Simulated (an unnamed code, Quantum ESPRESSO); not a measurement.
```json
{"subject": "Complex bands of SrTiO3, cubic perovskite type, lattice constant set to 3.881 Å", "lattice_ang": [[3.881, 0.0, 0.0], [0.0, 3.881, 0.0], [0.0, 0.0, 3.881]], "atoms": [["Sr", 0.0, 0.0, 0.0], ["O", 0.5, 0.5, 0.0], ["Ti", 0.5, 0.5, 0.5], ["O", 0.5, 0.0, 0.5], ["O", 0.0, 0.5, 0.5]], "method": "plane-wave DFT, LDA, GBRV ultrasoft pseudopotentials (and 2 further levels or steps)", "program": "Quantum ESPRESSO 7.5 and the unnamed code", "settings_of_one_run": "cutoff 40 Ry, fixed occupations, nbnd 24, SCF threshold 1.00e-9 Ry, gbrv-lda-1.5 potentials, 6×6×6 k-mesh, mpi ranks 2, pools 2, omp threads 1", "notes": "A semilocal gap is too small, often by a third to a half and by more in narrow-gap crystals, so real barriers decay faster. Spin-orbit coupling is left out; depending on the atoms that carry the levels of interest, it can split and shift them by tens to hundreds of meV.", "results": {"gap_on_the_scf_mesh": "1.82 eV", "smallest_kappa_at_mid_gap_among_the_four_k_points_at_the_zone_centre": "0.239 Å⁻¹", "peak_of_the_smallest_kappa_in_the_stop_band_at_the_zone_centre": "0.242 Å⁻¹", "peak_of_the_smallest_kappa_in_the_stop_band_at_1_over_2_0": "0.279 Å⁻¹", "peak_of_the_smallest_kappa_in_the_stop_band_at_1_over_2_1_over_2": "0.345 Å⁻¹", "peak_of_the_smallest_kappa_in_the_stop_band_at_1_over_4_0": "0.268 Å⁻¹", "energy_of_the_peak_at_the_zone_centre_over_the_highest_filled_level": "0.85 eV", "peak_at_the_zone_centre_by_dft": "0.241 Å⁻¹"}}
```

Measured cost of this study's runs, whether or not they are used above (LDA, SrTiO3, 5 atoms), on shared hosts:

| program | run | k-mesh | cutoff | hardware | runs | wall time |
| --- | --- | --- | --- | --- | --- | --- |
| unnamed code | SCF and transmission | 6×6×6 | 420 eV | 2 threads of Intel Xeon Platinum 8559C (Emerald Rapids) | 1 | 17 s |

Each time is that of one step. Some steps read the files of earlier runs, which need not all be listed here.

[Logs are printed without paths, hosts, clocks, repeated set-up lines and the standing remarks that a program may print on its own settings, such as how far it seeks lower states.]

[Hosts, paths, dates, database ids (printed as entryN), source tags and the programs' standing remarks are cut or masked in the printed files.]

[Maps of the electrostatic potential energy from the unnamed code leave out the sawtooth potential of an applied field or a dipole correction, so their vacuum need not be flat; planar profiles and work functions include it.]
